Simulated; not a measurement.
# Simulated STM of Cr monolayer on W(100), started ferromagnetic

What would an STM show on Cr monolayer on W(100), started ferromagnetic at several biases?

Calculated with an electronic-structure code; plane-wave DFT, PBE, built-in PAW, in the first sound run; inputs show where later runs differ.

**1. Starting point**

The cell holds 12 atoms: 10 W and 2 Cr. Cell: a = 4.469 Å, b = 4.469 Å, c = 24.765 Å, α = 90.0°, β = 90.0°, γ = 90.0°. Vacuum lies along c.

**2. Relaxation**

The structure is relaxed first, because levels and dipoles at a surface follow the positions of the outer atoms.

The input, input.yaml:

```yaml
crystal:
  lattice:
    - [4.4689148571, 0.0, 0.0]
    - [0.0, 4.4689148571, 0.0]
    - [0.0, 0.0, 24.7654074074]
  atoms:
    - { symbol: W, position: [0.0, 0.5, 0.3432206812] }
    - { symbol: W, position: [0.5, 0.0, 0.3432206812] }
    - { symbol: W, position: [0.0, 0.0, 0.407019349] }
    - { symbol: W, position: [0.5, 0.5, 0.407019349] }
    - { symbol: W, position: [0.0, 0.5, 0.4708180168] }
    - { symbol: W, position: [0.5, 0.0, 0.4708180168] }
    - { symbol: W, position: [0.0, 0.0, 0.5346166846] }
    - { symbol: W, position: [0.5, 0.5, 0.5346166846] }
    - { symbol: W, position: [0.0, 0.5, 0.5984153524] }
    - { symbol: W, position: [0.5, 0.0, 0.5984153524] }
    - { symbol: Cr, position: [0.0, 0.0, 0.6567793188], spin: 3.0 }
    - { symbol: Cr, position: [0.5, 0.5, 0.6567793188], spin: 3.0 }
magnetization:
  spin_polarized: true
kpoints:
  mp_grid: { grid: [6, 6, 1] }
hamiltonian:
  xc: pbe
scf:
  occupations: { method: fermi_dirac, width: 0.1 }
  convergence: { dr2_threshold: 1.0e-08 }
efield:
  axis: 3
  dipole_correction: true
  ramp_position: 0.97
  ramp_width: 0.06
relax:
  f_tol: 0.015
  max_steps: 90
  constraints: [{ sites: [0, 1, 2, 3] }]
output:
  write_potential: true
  write_density: true
  volumetric_format: npy
```

On the command line:

```bash
$ dft run input.yaml --threads 4 --pin off --max-ram 6144MiB --backend cpu --events-out ev --progress --plain --runs-dir out
```

Numbers of over 12 decimals in the logs are rounded to 6 here.

The log of the run:

```text
Engine: dft, x86_64-unknown-linux-gnu
Pseudopotentials: kind: paw
Pseudopotential: W, paw, valence charge 14, recommended cutoff 420 eV (normal), W.paw
Pseudopotential: Cr, paw, valence charge 14, recommended cutoff 420 eV (normal), Cr.paw
Functional definition: PBE
  parameter kappa = 0.804
  parameter beta = 0.066725
  exchange = pbe_x(kappa = kappa, mu = beta*pi^2/3)
  correlation = pbe_c(beta = beta)
Crystal: 12 atoms, lattice volume = 494.595 Å³
Basis set: ecut = 420 eV, 9771 PW (Γ), exchange–correlation on 60×60×360 points (8 copies of the dense FFT grid, shifted against one another)
Bands: 105, of which v1, the nominal top of the filled ones, is band 84 counted from 1 (83 counted from 0)
Symmetry: 16 space group operations
k-points: 10 of 36
Non-local potential: W, projectors of the file, l = 0: 3, l = 1: 2, l = 2: 2, l = 3: 1
Non-local potential: Cr, projectors of the file, l = 0: 3, l = 1: 2, l = 2: 3, l = 3: 1
PAW form: soft (Blöchl's): semilocal exchange-correlation on the pseudo side does not see the compensation charge
PAW one-centre angular grid: W, 590 points (default); XC on 64 Gauss nodes
PAW one-centre angular grid: Cr, 590 points (default); XC on 64 Gauss nodes
Initial density: superposition of atomic densities (neutral atoms: chi_scale 0, normalization atom)
Starting moments: Σ|m| = 6 μB on 2 of 12 sites
Initial wavefunctions: pseudopotential atomic-orbital guess
Functional: x = pbe(κ = 0.804, μ = 0.219515), c = pbe(β = 0.066725)
SCF iter   1: F=—  HF=-110599.477285 eV  |F-HF|=—  |Δ(HF+E_count)|=         —  Δρ=4.68e-2 (↑4.68e-2 ↓3.15e-2)  dr2=1.28e2  dr2_m=5.19e-1  M=4.144 μB ∫|m|=5.848 μB  β_m=0.97  ethr=3.10e-3  p=-0.000 e·Å  D=-4.78e-7 V/Å  ΔV_dip=0.00 eV  dr2_dipole=9.50e-1  V_vac-E_F(+/−)=6.91/6.91 eV  ⟨swp⟩=10.2  Hψ=10347  notcnv=0
Mixer restart at iter 1: flushing history
efield: sawtooth ramp at fractional position 0.9700 (set: `efield.ramp_position`, or a place that a band, a saddle search or an elastic batch's reference lends), width 0.0600; the density the first Hamiltonian is built on has a dipole p = -0.000 e·Å; the dipole correction subtracts the counter field D = -4.78e-7 V/Å, which shifts the + side's vacuum level by +0.00 eV against the − side's; the planar-averaged density in the ramp window peaks in size at 3.5e-6 e/Å³
preconditioner: auto → LDOS  [metal: Δε(μ)=0.004 eV  Ē_g=5.093 eV  σ=0.100 eV  W_gap=0.01  n_scr=112 (ndim 8)  ℏωp=14.2 eV  f_vac=0.538  D(μ)=11.37/eV (n_scr^D=72)]
spin=Collinear: LDOS preconditioning applied to the charge; magnetization (m = ρ↑ − ρ↓) channel mixes plain (no charge-response kernel on spin).
SCF iter   2: F=—  HF=-110596.270903 eV  |F-HF|=—  |Δ(HF+E_count)|=    3.21e0  Δρ=2.29e-2 (↑1.62e-2 ↓2.29e-2)  dr2=4.17e1  dr2_m=1.50e-1  M=3.871 μB ∫|m|=6.538 μB  β_m=0.42  ethr=3.10e-3  p=-0.053 e·Å  D=-1.94e-2 V/Å  ΔV_dip=0.48 eV  dr2_dipole=2.76e-3  V_vac-E_F(+/−)=6.15/5.67 eV  ⟨swp⟩=4.0  Hψ=4679  notcnv=0  defer=3
density mixer auto → msr1: a metal under ldos (density of states about μ 1.75 of a free-electron gas's, 112 screened modes)
SCF iter   3: F=—  HF=-110594.215948 eV  |F-HF|=—  |Δ(HF+E_count)|=    2.05e0  Δρ=1.24e-2 (↑8.86e-3 ↓1.24e-2)  dr2=2.79e0  dr2_m=3.86e-1  M=4.010 μB ∫|m|=6.986 μB  β_m=0.55  ethr=3.10e-3  p=-0.052 e·Å  D=-1.92e-2 V/Å  ΔV_dip=0.47 eV  dr2_dipole=3.77e-1  V_vac-E_F(+/−)=4.76/4.28 eV  ⟨swp⟩=5.0  Hψ=4994  notcnv=0
SCF iter   4: F=—  HF=-110594.349259 eV  |F-HF|=—  |Δ(HF+E_count)|=   1.33e-1  Δρ=5.94e-3 (↑5.94e-3 ↓3.99e-3)  dr2=7.06e-2  dr2_m=1.03e-1  M=4.320 μB ∫|m|=7.126 μB  β_m=0.60  ethr=1.66e-3  p=0.011 e·Å  D=4.13e-3 V/Å  ΔV_dip=-0.10 eV  dr2_dipole=5.13e-3  V_vac-E_F(+/−)=4.07/4.17 eV  ⟨swp⟩=4.5  Hψ=3711  notcnv=0
SCF iter   5: F=—  HF=-110594.429016 eV  |F-HF|=—  |Δ(HF+E_count)|=         —  Δρ=6.67e-3 (↑6.67e-3 ↓4.04e-3)  dr2=1.59e-1  dr2_m=1.28e-1  M=4.766 μB ∫|m|=7.484 μB  β_m=0.60  ethr=4.20e-5  p=0.028 e·Å  D=1.02e-2 V/Å  ΔV_dip=-0.25 eV  dr2_dipole=6.56e-2  V_vac-E_F(+/−)=3.96/4.21 eV  ⟨swp⟩=2.9  Hψ=3484  notcnv=0
SCF iter   6: F=—  HF=-110594.424540 eV  |F-HF|=—  |Δ(HF+E_count)|=   4.48e-3  Δρ=3.21e-3 (↑3.21e-3 ↓1.48e-3)  dr2=4.89e-2  dr2_m=2.42e-2  M=4.828 μB ∫|m|=7.486 μB  β_m=0.80  ethr=4.20e-5  p=0.034 e·Å  D=1.23e-2 V/Å  ΔV_dip=-0.30 eV  dr2_dipole=1.62e-2  V_vac-E_F(+/−)=3.95/4.25 eV  ⟨swp⟩=1.9  Hψ=2332  notcnv=0
SCF iter   7: F=—  HF=-110594.422500 eV  |F-HF|=—  |Δ(HF+E_count)|=   2.04e-3  Δρ=5.37e-4 (↑5.37e-4 ↓2.53e-4)  dr2=3.85e-3  dr2_m=3.20e-4  M=4.870 μB ∫|m|=7.488 μB  β_m=0.75  ethr=2.91e-5  p=0.034 e·Å  D=1.23e-2 V/Å  ΔV_dip=-0.30 eV  dr2_dipole=4.75e-5  V_vac-E_F(+/−)=3.95/4.25 eV  ⟨swp⟩=2.4  Hψ=2732  notcnv=0
SCF iter   8: F=—  HF=-110594.422473 eV  |F-HF|=—  |Δ(HF+E_count)|=   2.69e-5  Δρ=1.98e-4 (↑1.98e-4 ↓1.11e-4)  dr2=8.53e-4  dr2_m=5.81e-5  M=4.862 μB ∫|m|=7.479 μB  β_m=0.83  ethr=2.29e-6  p=0.033 e·Å  D=1.20e-2 V/Å  ΔV_dip=-0.30 eV  dr2_dipole=1.78e-6  V_vac-E_F(+/−)=3.95/4.25 eV  ⟨swp⟩=3.0  Hψ=3441  notcnv=0
SCF iter   9: F=—  HF=-110594.422608 eV  |F-HF|=—  |Δ(HF+E_count)|=   1.35e-4  Δρ=1.27e-4 (↑1.27e-4 ↓6.20e-5)  dr2=1.35e-4  dr2_m=3.26e-5  M=4.869 μB ∫|m|=7.484 μB  β_m=0.80  ethr=5.08e-7  p=0.031 e·Å  D=1.13e-2 V/Å  ΔV_dip=-0.28 eV  dr2_dipole=4.70e-5  V_vac-E_F(+/−)=3.95/4.23 eV  ⟨swp⟩=2.7  Hψ=3105  notcnv=0
SCF iter  10: F=—  HF=-110594.422609 eV  |F-HF|=—  |Δ(HF+E_count)|=   1.48e-6  Δρ=1.83e-5 (↑1.72e-5 ↓1.83e-5)  dr2=7.68e-6  dr2_m=8.73e-7  M=4.869 μB ∫|m|=7.483 μB  β_m=0.81  ethr=8.06e-8  p=0.031 e·Å  D=1.12e-2 V/Å  ΔV_dip=-0.28 eV  dr2_dipole=2.53e-6  V_vac-E_F(+/−)=3.95/4.23 eV  ⟨swp⟩=2.5  Hψ=3159  notcnv=0
SCF iter  11: F=—  HF=-110594.422610 eV  |F-HF|=—  |Δ(HF+E_count)|=   7.25e-7  Δρ=6.68e-6 (↑6.68e-6 ↓6.37e-6)  dr2=5.67e-7  dr2_m=1.31e-7  M=4.871 μB ∫|m|=7.483 μB  β_m=0.81  ethr=4.57e-9  p=0.030 e·Å  D=1.11e-2 V/Å  ΔV_dip=-0.27 eV  dr2_dipole=1.11e-7  V_vac-E_F(+/−)=3.95/4.22 eV  ⟨swp⟩=3.3  Hψ=4078  notcnv=0
SCF iter  12: F=—  HF=-110594.422610 eV  |F-HF|=—  |Δ(HF+E_count)|=   1.48e-7  Δρ=3.62e-6 (↑3.62e-6 ↓2.99e-6)  dr2=1.42e-7  dr2_m=4.02e-8  M=4.871 μB ∫|m|=7.482 μB  β_m=0.91  ethr=3.37e-10  p=0.030 e·Å  D=1.10e-2 V/Å  ΔV_dip=-0.27 eV  dr2_dipole=3.00e-9  V_vac-E_F(+/−)=3.95/4.22 eV  ⟨swp⟩=3.1  Hψ=4401  notcnv=0
SCF iter  13: F=—  HF=-110594.422610 eV  |F-HF|=—  |Δ(HF+E_count)|=   8.82e-8  Δρ=3.76e-6 (↑3.76e-6 ↓1.82e-6)  dr2=7.43e-8  dr2_m=2.61e-8  M=4.872 μB ∫|m|=7.481 μB  β_m=0.85  ethr=8.46e-11  p=0.030 e·Å  D=1.10e-2 V/Å  ΔV_dip=-0.27 eV  dr2_dipole=3.76e-9  V_vac-E_F(+/−)=3.95/4.22 eV  ⟨swp⟩=2.8  Hψ=4581  notcnv=0
[...]
efield: sawtooth ramp at fractional position 0.9700 (set: `efield.ramp_position`, or a place that a band, a saddle search or an elastic batch's reference lends), width 0.0600; the density the first Hamiltonian is built on has a dipole p = 0.030 e·Å; the dipole correction subtracts the counter field D = 1.09e-2 V/Å, which shifts the + side's vacuum level by -0.27 eV against the − side's; the planar-averaged density in the ramp window peaks in size at 5.0e-6 e/Å³
preconditioner: auto → LDOS  [metal: Δε(μ)=0.004 eV  Ē_g=4.438 eV  σ=0.100 eV  W_gap=0.01  n_scr=58 (ndim 8)  ℏωp=14.2 eV  f_vac=0.543  D(μ)=11.55/eV (n_scr^D=80)]
spin=Collinear: LDOS preconditioning applied to the charge; magnetization (m = ρ↑ − ρ↓) channel mixes plain (no charge-response kernel on spin).
SCF iter   2: F=—  HF=-110594.479565 eV  |F-HF|=—  |Δ(HF+E_count)|=   2.46e-4  Δρ=3.32e-5 (↑3.32e-5 ↓3.31e-5)  dr2=6.50e-5  dr2_m=8.78e-8  M=4.245 μB ∫|m|=6.959 μB  β_m=0.34  ethr=9.03e-8  p=0.030 e·Å  D=1.09e-2 V/Å  ΔV_dip=-0.27 eV  dr2_dipole=6.31e-6  V_vac-E_F(+/−)=3.94/4.21 eV  ⟨swp⟩=1.9  Hψ=2858  notcnv=0
density mixer auto → msr1: a metal under ldos (density of states about μ 1.81 of a free-electron gas's, 112 screened modes)
SCF iter   3: F=—  HF=-110594.479561 eV  |F-HF|=—  |Δ(HF+E_count)|=   4.31e-6  Δρ=2.67e-5 (↑2.45e-5 ↓2.67e-5)  dr2=1.49e-5  dr2_m=1.80e-6  M=4.244 μB ∫|m|=6.959 μB  β_m=0.64  ethr=3.87e-8  p=0.030 e·Å  D=1.09e-2 V/Å  ΔV_dip=-0.27 eV  dr2_dipole=2.13e-6  V_vac-E_F(+/−)=3.94/4.21 eV  ⟨swp⟩=1.9  Hψ=2432  notcnv=0
SCF iter   4: F=—  HF=-110594.479562 eV  |F-HF|=—  |Δ(HF+E_count)|=   1.58e-6  Δρ=3.66e-6 (↑3.66e-6 ↓3.14e-6)  dr2=1.58e-7  dr2_m=1.37e-8  M=4.244 μB ∫|m|=6.959 μB  β_m=0.68  ethr=8.85e-9  p=0.030 e·Å  D=1.09e-2 V/Å  ΔV_dip=-0.27 eV  dr2_dipole=2.11e-10  V_vac-E_F(+/−)=3.94/4.21 eV  ⟨swp⟩=2.0  Hψ=2881  notcnv=0
SCF iter   5: F=—  HF=-110594.479563 eV  |F-HF|=—  |Δ(HF+E_count)|=   2.60e-7  Δρ=4.17e-6 (↑4.17e-6 ↓1.38e-6)  dr2=6.73e-8  dr2_m=2.62e-8  M=4.244 μB ∫|m|=6.959 μB  β_m=0.59  ethr=9.41e-11  p=0.030 e·Å  D=1.09e-2 V/Å  ΔV_dip=-0.27 eV  dr2_dipole=3.91e-9  V_vac-E_F(+/−)=3.94/4.21 eV  ⟨swp⟩=3.0  Hψ=4374  notcnv=0
SCF iter   6: F=—  HF=-110594.479563 eV  |F-HF|=—  |Δ(HF+E_count)|=   3.43e-9  Δρ=1.34e-6 (↑1.34e-6 ↓5.44e-7)  dr2=5.27e-8  dr2_m=1.88e-9  M=4.244 μB ∫|m|=6.959 μB  β_m=0.56  ethr=4.01e-11  p=0.030 e·Å  D=1.09e-2 V/Å  ΔV_dip=-0.27 eV  dr2_dipole=2.42e-8  V_vac-E_F(+/−)=3.94/4.21 eV  ⟨swp⟩=2.0  Hψ=3244  notcnv=0
SCF iter   7: F=-110594.479563 eV  HF=-110594.479563 eV  |F-HF|=4.48e-9  |Δ(HF+E_count)|=   2.79e-9  Δρ=4.14e-7 (↑4.14e-7 ↓3.79e-7)  dr2=8.15e-9  dr2_m=2.89e-10  M=4.244 μB ∫|m|=6.959 μB  ethr=5.95e-12  p=0.030 e·Å  D=1.09e-2 V/Å  ΔV_dip=-0.27 eV  dr2_dipole=4.46e-9  V_vac-E_F(+/−)=3.94/4.21 eV  ⟨swp⟩=8.4  Hψ=12772  notcnv=0
SCF 6 converged in 7 iterations: F = -110594.479563 eV  dr2 = 8.15e-9
relax step   6: F+E_penalty+E_count = -110594.47956262 eV  Δ(F+E_penalty+E_count) = -3.618e-5 eV  max|allowed force component| = 2.613e-4 eV/Å  Δτ_max = 0.0018 Å  (7 SCF iters, accepted)
NSCF: frozen V_eff on 10 k-points
the band table was solved once a step of the walk had ended and its energy, with any forces and stress, was formed, with the checks that follow a solve (9504 applications of the Hamiltonian). They found nothing against the state; the energy, forces and stress were not computed again (output.eigenvalues in the input reference)
WARN: The output density's exchange-correlation potential varies sharply where the density is thin. Do not read a vacuum level from v_tot or v_xc, or from such a field of the output density. On a cell that repeats whose density bears no net charge and no dipole along the vacuum's axis use v_es (v_loc + v_h of the components); under efield.dipole_correction with no amplitude use v_es + v_field, which holds any externa [...]
SCF converged after 7 iterations
Magnetization: 4.2438 μB (86.1219 up, 81.8781 down)
Absolute magnetization: 6.9613 μB (∫|ρ↑−ρ↓|, with the PAW one-centre terms)
Spin contamination: 1.0725 ħ² per cell (⟨S²⟩ above its minimum at these occupations)
Per-site moments (μB) at R_I (Å): [(-0.063599, 1.128864), (-0.063599, 1.128864), (0.022303, 1.128864), (0.022303, 1.128864), (-0.026515, 1.131611), (-0.026515, 1.131611), (0.079541, 1.131611), (0.079541, 1.131611), (-0.365877, 1.076595), (-0.365877, 1.076595), (2.366188, 1.076595), (2.366188, 1.076595)]
Free energy (F): -110594.479563 eV
Harris-Foulkes:  -110594.479563 eV  (|F-HF|=4.48e-9)
Internal energy: -110594.098882 eV  (E = F + TS)
E sigma→0 (E₀):  -110594.289223 eV
Entropy (-TS):   -0.380680 eV (-31.723 meV/atom)
Fermi energy:    5.641845 eV
Dipole field:    D = 0.010980 V/Å  (p = 0.030012 e·Å, saw-weighted, corrected)
Work function:   Φ+ = 3.9399 eV   Φ− = 4.2118 eV
Levels:          The Fermi level and band energies are counted from a zero that moves with the ramp; work functions are not
--- Per-component energies (eV) ---
  E_band       = -3811.779574
  E_kinetic    = 5163.786007
  E_local      = -213649.071256  (includes V_loc(G=0)·N_el)
  E_nonlocal   = 176.168913
  E_hartree    = 104479.356329
  E_xc         = -2934.017014
  E_vxc        = -2724.540300  (∫ρ·V_xc dr)
  E_paw        = -88020.489611  (= ΣΔE_a)
  E_vpaw       = -1736.715756  (= ΣTr[D̂ρ^β])
  E_aug_tail   = 0.000134  (compensation charges beyond the density's cutoff)
  E_efield     = 0.000165  (sawtooth field / dipole correction)
  E_vefield    = -0.112546  (∫n·V_field dr)
  E_ewald      = 84190.167451
  E_smearing   = -0.380680  (= −TS)
  E_closure    = 0.000000  (closes the sum)
  Σ components = -110594.479563   (vs F -110594.479563, Δ=0.00e0)
--- Forces (eV/Å), atoms counted from 1 ---
  atom   1  W      0.00000000     0.00000000     1.47022010
  atom   2  W      0.00000000     0.00000000     1.47022010
  atom   3  W     -0.00000000     0.00000000    -1.47020037
  atom   4  W     -0.00000000    -0.00000000    -1.47020037
  atom   5  W     -0.00000000     0.00000000     0.00026073
  atom   6  W     -0.00000000     0.00000000     0.00026073
  atom   7  W      0.00000000     0.00000000    -0.00026127
  atom   8  W      0.00000000     0.00000000    -0.00026127
  atom   9  W      0.00000000     0.00000000     0.00006995
  atom  10  W      0.00000000     0.00000000     0.00006995
  atom  11  Cr     0.00000000    -0.00000000    -0.00010207
  atom  12  Cr     0.00000000    -0.00000000    -0.00010207
  max |Σ_I F_I| component: 2.59e-5 eV/Å
--- Band table (eV; the first three rows and the last of 20) ---
  k-point 0 ↑: bands = [... 80 lower, 4.9691, 4.9691, 5.1454, 5.4004, 5.4153, 5.8649, 5.9190, 5.9190, ... 17 higher]
  k-point 1 ↑: bands = [... 80 lower, 5.0771, 5.2113, 5.2118, 5.3066, 5.4087, 5.5804, 5.7723, 6.0534, ... 17 higher]
  k-point 2 ↑: bands = [... 80 lower, 4.7058, 4.7800, 4.8617, 5.1413, 5.3405, 5.4924, 5.7385, 5.8501, ... 17 higher]
  k-point 9 ↓: bands = [... 80 lower, 5.7171, 5.7171, 5.8225, 5.8225, 6.1948, 6.1948, 6.3257, 6.3257, ... 17 higher]
--- Relaxed structure (6 steps of the walk, 5 accepted, 0 SCFs on fresh bases) ---
  F+E_penalty+E_count = -110594.47956262 eV   max|allowed force component| = 2.613e-4 eV/Å
  atoms:
    - { symbol: W, position: [0.0, 0.5, 0.3432206812] }
    - { symbol: W, position: [0.5, 0.0, 0.3432206812] }
    - { symbol: W, position: [0.0, 0.0, 0.407019] }
    - { symbol: W, position: [0.5, 0.5, 0.407019] }
    - { symbol: W, position: [0, 0.5, 0.471677] }
    - { symbol: W, position: [0.5, 0, 0.471677] }
    - { symbol: W, position: [0, 0, 0.535941] }
    - { symbol: W, position: [0.5, 0.5, 0.535941] }
    - { symbol: W, position: [0, 0.5, 0.601254] }
    - { symbol: W, position: [0.5, 0, 0.601254] }
    - { symbol: Cr, position: [0, 0, 0.655712] }
    - { symbol: Cr, position: [0.5, 0.5, 0.655712] }
```

Elapsed: 2.7 min, on 4 threads of AMD EPYC 7B13 (Zen 3), shared host; peak memory 1.8 GiB; 10 min of CPU time.

Step by step:

```csv
step,energy less that of the first step (eV),largest force component (eV/Å)
1,0.0000,0.6080
2,0.0472,0.5863
3,-0.0529,0.2491
4,-0.0565,0.0600
5,-0.0569,0.0171
6,-0.0570,0.0003
```

Relaxation step 2 was tried and not accepted.

Forces are held to the 16 operations that the run works with; a distortion that breaks them can't arise in this run.

The atoms that moved most (Å):

```
atom     dx     dy      dz  length
 W10  0.000  0.000   0.070   0.070
  W9  0.000  0.000   0.070   0.070
  W7  0.000  0.000   0.033   0.033
  W8  0.000  0.000   0.033   0.033
Cr12  0.000  0.000  -0.026   0.026
Cr11  0.000  0.000  -0.026   0.026
  W5  0.000  0.000   0.021   0.021
  W6  0.000  0.000   0.021   0.021
```

Numbers from this step:

```
energy at zero smearing        : -110594.2892 eV
total moment                   : 4.244 μB
work function, upper face      : 3.940 eV
work function, lower face      : 4.212 eV
dipole along the normal        : 0.03001 e·Å
step between the vacuum levels : -0.2719 eV
```

Site moment by atom:

```csv
atom,site moment (μB)
W1,-0.06
W2,-0.06
W3,0.02
W4,0.02
W5,-0.03
W6,-0.03
W7,0.08
W8,0.08
W9,-0.37
W10,-0.37
Cr11,2.37
Cr12,2.37
```

The relaxation took 6 steps and lowered the energy by 0.057 eV; the largest force on the free atoms ends at 2.6e-4 eV/Å.

The work function of the upper face is 3.94 eV.

(Continued in part 2 of 3.)

[Logs are printed without paths, hosts, clocks, repeated set-up lines and the standing remarks that a program may print on its own settings, such as how far it seeks lower states.]

[Hosts, paths, dates, database ids (printed as entryN), source tags and the programs' standing remarks are cut or masked in the printed files.]
